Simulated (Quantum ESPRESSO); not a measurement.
```cif
data_zn2ses
_symmetry_space_group_name_H-M 'Ima2'
_symmetry_Int_Tables_number 46
_cell_length_a 7.8326
_cell_length_b 7.8326
_cell_length_c 11.0770
_cell_angle_alpha 90.000
_cell_angle_beta 90.000
_cell_angle_gamma 90.000
_cell_volume 679.57
loop_
_atom_site_label
_atom_site_type_symbol
_atom_site_symmetry_multiplicity
_atom_site_Wyckoff_symbol
_atom_site_fract_x
_atom_site_fract_y
_atom_site_fract_z
_atom_site_occupancy
Zn1 Zn 4 b 0.25000 0.49316 0.75363 1
Zn2 Zn 8 c 0.00660 0.25703 0.99999 1
Zn3 Zn 4 b 0.75000 0.50636 0.24660 1
Se1 Se 4 a 0.00000 0.00000 0.12474 1
S1 S 4 b 0.25000 0.24990 0.87503 1
Se2 Se 4 b 0.75000 0.24953 0.87502 1
S2 S 4 a 0.00000 0.50000 0.12502 1
_calc_subject 'Effective band structure of Zn2SeS (Se on 50 % of the S sites, one arrangement)'
_calc_method 'DFT, LDA, plane waves, ultrasoft GBRV pseudopotentials, scalar-relativistic'
_calc_program 'Quantum ESPRESSO 7.5'
_calc_settings_of_one_run 'cutoff 544.2 eV, 4×4×4 k-mesh, fd occupations, smearing width 0.02 eV, gbrv-lda-1.5, 122 bands, photon energies (21.2, 60, 1486.7, 9251.7) eV, gaussian fwhm 0.3 eV, lorentzian fwhm at zero 0.2 eV, lorentzian slope 0.08 eV per eV, sample temperature 20 K, light unpolarised, analyser angle 60 deg from the beam (unpolarised) or the polarisation (linear), emission gaussian fwhm 0.8 eV, DOS method Gaussian'
_calc_cost '4 runs, 16 min in all on 8 MPI ranks of Arm Neoverse V2, shared host (the runs of this entry)'
_calc_notes 'The structure was built from a prototype and need not be the compound’s stable phase. Semilocal Kohn–Sham gaps are too small.'
_calc_least_gap_of_the_main_run_on_its_meshes_and_path '1.29 eV'
_calc_valence_top_among_the_solved_points '0.00 eV, weight 0.90 at (0.00, 0.00, 0.00) of the small cell's zone'
_calc_conduction_bottom_among_the_solved_points '1.29 eV, weight 0.97 at (0.00, 0.00, 0.00) of the small cell's zone'
_calc_weight_of_the_stored_levels_near_the_edges_6_ev_each_way_at_most_held_by_levels_of_under_half_a_state '24 %, in 8.8 levels a point'
```

[Logs are printed without paths, hosts, clocks, repeated set-up lines and the standing remarks that a program may print on its own settings, such as how far it seeks lower states.]

[Hosts, paths, dates, database ids (printed as entryN), source tags and the programs' standing remarks are cut or masked in the printed files.]

[Maps of the electrostatic potential energy from the unnamed code leave out the sawtooth potential of an applied field or a dipole correction, so their vacuum need not be flat; work functions include it.]
